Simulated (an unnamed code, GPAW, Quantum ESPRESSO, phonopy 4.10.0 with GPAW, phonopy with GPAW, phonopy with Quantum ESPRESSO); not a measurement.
# BaSnSe3 (Pm-3m): zone-centre modes from displaced atoms, part 2 of 2

Aim: the zone-centre modes of BaSnSe3 (Pm-3m) from the forces on displaced atoms, in more than one program.

Quantum ESPRESSO 7.5; DFT PBEsol, plane waves, GBRV ultrasoft pseudopotentials (first level; the others are named where they enter).

So far. Step 5 (From forces to phonons, Quantum ESPRESSO PBEsol (own …): The lowest optical mode at Γ is imaginary, 64i cm⁻¹. Step 6 (Forces on displaced atoms, GPAW LDA dzp): The largest force components lie between 0.0081 and 0.14 eV/Å. The forces don't sum to zero: up to 0.0100 eV/Å is left over, a ripple of the grid that the frequencies inherit.

The structure was built from a prototype and need not be the compound's stable phase.

### Step 7. From forces to phonons, GPAW LDA dzp

Level of this step: DFT LDA, scalar-relativistic, numerical atomic orbitals (dzp), GPAW PAW setups (phonopy 4.10.0 with GPAW).

Contents of phonons.py:

```python
import numpy as np
import phonopy

ph = phonopy.load('phonopy_disp.yaml', produce_fc=False, is_nac=False)
f = np.load('forces.npy')
ph.forces = f - f.mean(axis=1, keepdims=True)
ph.produce_force_constants()
ph.symmetrize_force_constants()
ph.run_qpoints([[0, 0, 0]])
print('THz', np.round(ph.qpoints.frequencies[0], 3))
ph.set_irreps([0, 0, 0], degeneracy_tolerance=0.05)
ph.show_irreps()
```

Command:

```bash
$ python phonons.py
```

Log:

```text
THz [-1.914 -1.914 -1.914 -0.934 -0.934 -0.934 -0.    -0.    -0.     1.024
  1.024  1.024  6.403  6.403  6.403]

-------------------------------
  Irreducible representations
-------------------------------
q-point: [0. 0. 0.]
Point group: m-3m
Point group at q-point: m-3m

Original rotation matrices:

     1         2         3         4         5         6
 --------  --------  --------  --------  --------  --------
  1  0  0  -1  0  0   0 -1  0   0  1  0  -1  0  0   1  0  0
  0  1  0   0 -1  0   1  0  0  -1  0  0   0 -1  0   0  1  0
  0  0  1   0  0 -1   0  0  1   0  0 -1   0  0  1   0  0 -1

     7         8         9        10        11        12
 --------  --------  --------  --------  --------  --------
  0  1  0   0 -1  0   1  0  0  -1  0  0   0 -1  0   0  1  0
 -1  0  0   1  0  0   0 -1  0   0  1  0  -1  0  0   1  0  0
  0  0  1   0  0 -1   0  0 -1   0  0  1   0  0 -1   0  0  1

    13        14        15        16        17        18
 --------  --------  --------  --------  --------  --------
 -1  0  0   1  0  0   0  1  0   0 -1  0   0  0  1   0  0 -1
  0  1  0   0 -1  0   1  0  0  -1  0  0   1  0  0  -1  0  0
  0  0 -1   0  0  1   0  0 -1   0  0  1   0  1  0   0 -1  0

    19        20        21        22        23        24
 --------  --------  --------  --------  --------  --------
  0  0  1   0  0 -1   0  0  1   0  0 -1   0  0  1   0  0 -1
  0 -1  0   0  1  0  -1  0  0   1  0  0   0  1  0   0 -1  0
  1  0  0  -1  0  0   0 -1  0   0  1  0  -1  0  0   1  0  0

    25        26        27        28        29        30
 --------  --------  --------  --------  --------  --------
  0  0 -1   0  0  1   0  0 -1   0  0  1   0  0 -1   0  0  1
  1  0  0  -1  0  0   0 -1  0   0  1  0  -1  0  0   1  0  0
  0 -1  0   0  1  0  -1  0  0   1  0  0   0  1  0   0 -1  0

    31        32        33        34        35        36
 --------  --------  --------  --------  --------  --------
  0  0 -1   0  0  1   0  1  0   0 -1  0   1  0  0  -1  0  0
[...]
37        38        39        40        41        42
 --------  --------  --------  --------  --------  --------
[...]
43        44        45        46        47        48
 --------  --------  --------  --------  --------  --------
[...]
Transformation matrix:

 1.000  0.000  0.000
 0.000  1.000  0.000
 0.000  0.000  1.000

Rotation matrices after transformation matrix:

     E         i        C4        S4       C4^2       sgh
 --------  --------  --------  --------  --------  --------
[...]
C4        S4       C4^2       sgh       C2        sgd
 --------  --------  --------  --------  --------  --------
[...]
C4^2       sgh       C2        sgd       C3        S6
 --------  --------  --------  --------  --------  --------
[...]
C2        sgd       C3        S6        C4        S4
 --------  --------  --------  --------  --------  --------
[...]
C3        S6        C2        sgd       C3        S6
 --------  --------  --------  --------  --------  --------
[...]
C4        S4        C3        S6        C4        S4
 --------  --------  --------  --------  --------  --------
[...]
0  1  0   0 -1  0   0  0  1   0  0 -1   0  0  1   0  0 -1
  1  0  0  -1  0  0   1  0  0  -1  0  0   0 -1  0   0  1  0

    C3        S6        C2        sgd       C3        S6
 --------  --------  --------  --------  --------  --------
  0 -1  0   0  1  0  -1  0  0   1  0  0   0 -1  0   0  1  0
  0  0  1   0  0 -1   0  0  1   0  0 -1   0  0 -1   0  0  1
 -1  0  0   1  0  0   0  1  0   0 -1  0   1  0  0  -1  0  0

    C2        sgd       C3        S6        C4        S4
 --------  --------  --------  --------  --------  --------
 -1  0  0   1  0  0   0  1  0   0 -1  0   1  0  0  -1  0  0
  0  0 -1   0  0  1   0  0 -1   0  0  1   0  0 -1   0  0  1
  0 -1  0   0  1  0  -1  0  0   1  0  0   0  1  0   0 -1  0

Character table:

  1 (  -1.914): T1u
    ( 3,   0.0) ( 3, 180.0) ( 1,   0.0) ( 1, 180.0) ( 1, 180.0) ( 1,   0.0)
    ( 1,   0.0) ( 1, 180.0) ( 1, 180.0) ( 1,   0.0) ( 1, 180.0) ( 1,   0.0)
    ( 1, 180.0) ( 1,   0.0) ( 1, 180.0) ( 1,   0.0) ( 0,   0.0) ( 0,   0.0)
    ( 1, 180.0) ( 1,   0.0) ( 0,   0.0) ( 0,   0.0) ( 1,   0.0) ( 1, 180.0)
    ( 0,   0.0) ( 0,   0.0) ( 1, 180.0) ( 1,   0.0) ( 0,   0.0) ( 0,   0.0)
    ( 1,   0.0) ( 1, 180.0) ( 0,   0.0) ( 0,   0.0) ( 1,   0.0) ( 1, 180.0)
    ( 0,   0.0) ( 0,   0.0) ( 1, 180.0) ( 1,   0.0) ( 0,   0.0) ( 0,   0.0)
    ( 1, 180.0) ( 1,   0.0) ( 0,   0.0) ( 0,   0.0) ( 1,   0.0) ( 1, 180.0)

  4 (  -0.934): T2u
    ( 3,   0.0) ( 3, 180.0) ( 1, 180.0) ( 1,   0.0) ( 1, 180.0) ( 1,   0.0)
    ( 1, 180.0) ( 1,   0.0) ( 1, 180.0) ( 1,   0.0) ( 1,   0.0) ( 1, 180.0)
    ( 1, 180.0) ( 1,   0.0) ( 1,   0.0) ( 1, 180.0) ( 0,   0.0) ( 0,   0.0)
    ( 1,   0.0) ( 1, 180.0) ( 0,   0.0) ( 0,   0.0) ( 1, 180.0) ( 1,   0.0)
    ( 0,   0.0) ( 0,   0.0) ( 1,   0.0) ( 1, 180.0) ( 0,   0.0) ( 0,   0.0)
    ( 1, 180.0) ( 1,   0.0) ( 0,   0.0) ( 0,   0.0) ( 1, 180.0) ( 1,   0.0)
    ( 0,   0.0) ( 0,   0.0) ( 1,   0.0) ( 1, 180.0) ( 0,   0.0) ( 0,   0.0)
    ( 1,   0.0) ( 1, 180.0) ( 0,   0.0) ( 0,   0.0) ( 1, 180.0) ( 1,   0.0)

  7 (  -0.000): T1u
[...]
10 (   1.024): T1u
[...]
13 (   6.403): T1u
    ( 3,   0.0) ( 3, 180.0) ( 1,   0.0) ( 1, 180.0) ( 1, 180.0) ( 1,   0.0)
    ( 1,   0.0) ( 1, 180.0) ( 1, 180.0) ( 1,   0.0) ( 1, 180.0) ( 1,   0.0)
    ( 1, 180.0) ( 1,   0.0) ( 1, 180.0) ( 1,   0.0) ( 0,   0.0) ( 0,   0.0)
    ( 1, 180.0) ( 1,   0.0) ( 0,   0.0) ( 0,   0.0) ( 1,   0.0) ( 1, 180.0)
    ( 0,   0.0) ( 0,   0.0) ( 1, 180.0) ( 1,   0.0) ( 0,   0.0) ( 0,   0.0)
    ( 1,   0.0) ( 1, 180.0) ( 0,   0.0) ( 0,   0.0) ( 1,   0.0) ( 1, 180.0)
    ( 0,   0.0) ( 0,   0.0) ( 1, 180.0) ( 1,   0.0) ( 0,   0.0) ( 0,   0.0)
    ( 1, 180.0) ( 1,   0.0) ( 0,   0.0) ( 0,   0.0) ( 1,   0.0) ( 1, 180.0)
```

Worked out from the results:

```
highest optical zone-centre mode (no LO-TO term) : 213.6 cm⁻¹
lowest optical zone-centre mode                  : -63.85 cm⁻¹
```

No LO-TO term; unit eigenvectors of the mass-weighted matrix. Modes at Γ, with each element's share of the kinetic energy (negative means imaginary):

| mode | frequency (cm⁻¹) | symmetry | Ba % | Sn % | Se % |
| --- | --- | --- | --- | --- | --- |
| 1 | -63.9 | T1u | 1 | 35 | 63 |
| 2 | -63.9 | T1u | 1 | 35 | 63 |
| 3 | -63.9 | T1u | 1 | 35 | 63 |
| 4 | -31.2 | T2u | 0 | 0 | 100 |
| 5 | -31.2 | T2u | 0 | 0 | 100 |
| 6 | -31.2 | T2u | 0 | 0 | 100 |
| 7 | 0.0 | T1u | 28 | 24 | 48 |
| 8 | 0.0 | T1u | 28 | 24 | 48 |
| 9 | 0.0 | T1u | 28 | 24 | 48 |
| 10 | 34.1 | T1u | 71 | 16 | 13 |
| 11 | 34.1 | T1u | 71 | 16 | 13 |
| 12 | 34.1 | T1u | 71 | 16 | 13 |
| 13 | 213.6 | T1u | 0 | 25 | 75 |
| 14 | 213.6 | T1u | 0 | 25 | 75 |
| 15 | 213.6 | T1u | 0 | 25 | 75 |

The highest optical mode goes from 206 cm⁻¹ in the first level to 214 cm⁻¹ in the same cell, which was relaxed with PBEsol and not with LDA.

### Step 8. The two compared: Quantum ESPRESSO PBEsol GBRV ultrasoft 40 (own cell) and GPAW LDA dzp

Both runs label their modes, so like is set beside like.

Worked out from the results:

* root-mean-square difference: 10.36 cm⁻¹
* largest difference: 16.64 cm⁻¹

Optical modes, paired by symmetry label. Frequencies side by side, by row:

| q (reciprocal lattice) | mode | Quantum ESPRESSO PBEsol GBRV ultrasoft 40 (own cell) (cm⁻¹) | GPAW LDA dzp (cm⁻¹) |
| --- | --- | --- | --- |
| 0 0 0 | 1 | -63.92 | -63.85 |
| 0 0 0 | 2 | -63.92 | -63.85 |
| 0 0 0 | 3 | -63.92 | -63.85 |
| 0 0 0 | 4 | -47.8 | -31.16 |
| 0 0 0 | 5 | -47.8 | -31.16 |
| 0 0 0 | 6 | -47.8 | -31.16 |
| 0 0 0 | 10 | 24.27 | 34.14 |
| 0 0 0 | 11 | 24.27 | 34.14 |
| 0 0 0 | 12 | 24.27 | 34.14 |
| 0 0 0 | 13 | 206.1 | 213.6 |
| 0 0 0 | 14 | 206.1 | 213.6 |
| 0 0 0 | 15 | 206.1 | 213.6 |

The largest difference on the solved modes is 16.6 cm⁻¹, 8.1 % of the first level's highest frequency, on a mode that goes from 48i to 31i cm⁻¹.

### Step 9. The ladder

Results are set side by side.

Optical modes at the zone centre, no LO-TO term. Levels:

| level | volume (Å³/atom) | highest (cm⁻¹) | median (cm⁻¹) | lowest optical (cm⁻¹) | imaginary modes |
| --- | --- | --- | --- | --- | --- |
| Quantum ESPRESSO PBEsol GBRV ultrasoft 40 (own cell) | 29.23 | 206.1 | -11.8 | -63.9 | 6 |
| GPAW LDA dzp | 29.23 | 213.6 | 1.5 | -63.9 | 6 |

The highest mode spans 206.1 to 213.6 cm⁻¹ over the rows.

### Step 10. Outcome

```yaml
space_group_after_relaxation: Pm-3m
highest_and_lowest_optical_mode_quantum_espresso_pbesol_gbrv_ultrasoft_40_own_cell: 206 and -64 cm⁻¹
highest_and_lowest_optical_mode_gpaw_lda_dzp: 214 and -64 cm⁻¹
highest_optical_zone_centre_mode_no_lo_to_term_first_level: 206.1 cm⁻¹
```

In words: With Quantum ESPRESSO PBEsol the optical modes of BaSnSe3 at the zone centre run from 64i to 206 cm⁻¹, so the structure is a saddle point at this level. In the first level's cell, GPAW LDA dzp misses Quantum ESPRESSO PBEsol GBRV ultrasoft 40 by 5.0 % of its highest frequency (root mean square). Imaginary modes count as negative numbers here; near zero a small change of the force constants moves a frequency far, so these shares overstate differences in soft modes and another measure could rank the levels otherwise. The levels ran on unlike k meshes (6×6×6 and 8×8×8), which enters the differences in a metal. The forces of GPAW LDA dzp don't sum to zero, a ripple of the grid, which takes part in the differences above. Every level has imaginary modes at the zone centre, so this structure is a saddle point. These are harmonic frequencies at zero temperature: anharmonic shifts and linewidths and thermal expansion are left out. Spin-orbit coupling is left out, which can matter for the heavy elements here. The functional closes or nearly closes the gap here, so the crystal was run with smearing as for a metal, whatever it is in nature. The unnamed code's run uses PAW files made for PBE under another functional. The structure is a hypothetical one, built on a prototype. The electrons are smeared by 0.1 eV in the forces, which acts like an electron temperature; in a metal or semimetal, modes can move by several per cent with it and with the k mesh.

Measured cost of this study's runs, whether or not they are used above (BaSnSe3, 5 atoms), on shared hosts:

| program | run | level | k-mesh | cutoff | basis | supercell | hardware | wall time |
| --- | --- | --- | --- | --- | --- | --- | --- | --- |
| unnamed code | SCF | PBEsol | 4×4×4 | 420 eV | – | – | 4 threads of Arm Neoverse V1 | 2.1 s |

[Host names and launcher messages were left out of these logs when they were recorded.]

[Logs are printed without paths, hosts, clocks, repeated set-up lines and the standing remarks that a program may print on its own settings, such as how far it seeks lower states.]

[Hosts, paths, dates, database ids (printed as entryN), source tags and the programs' standing remarks are cut or masked in the printed files.]
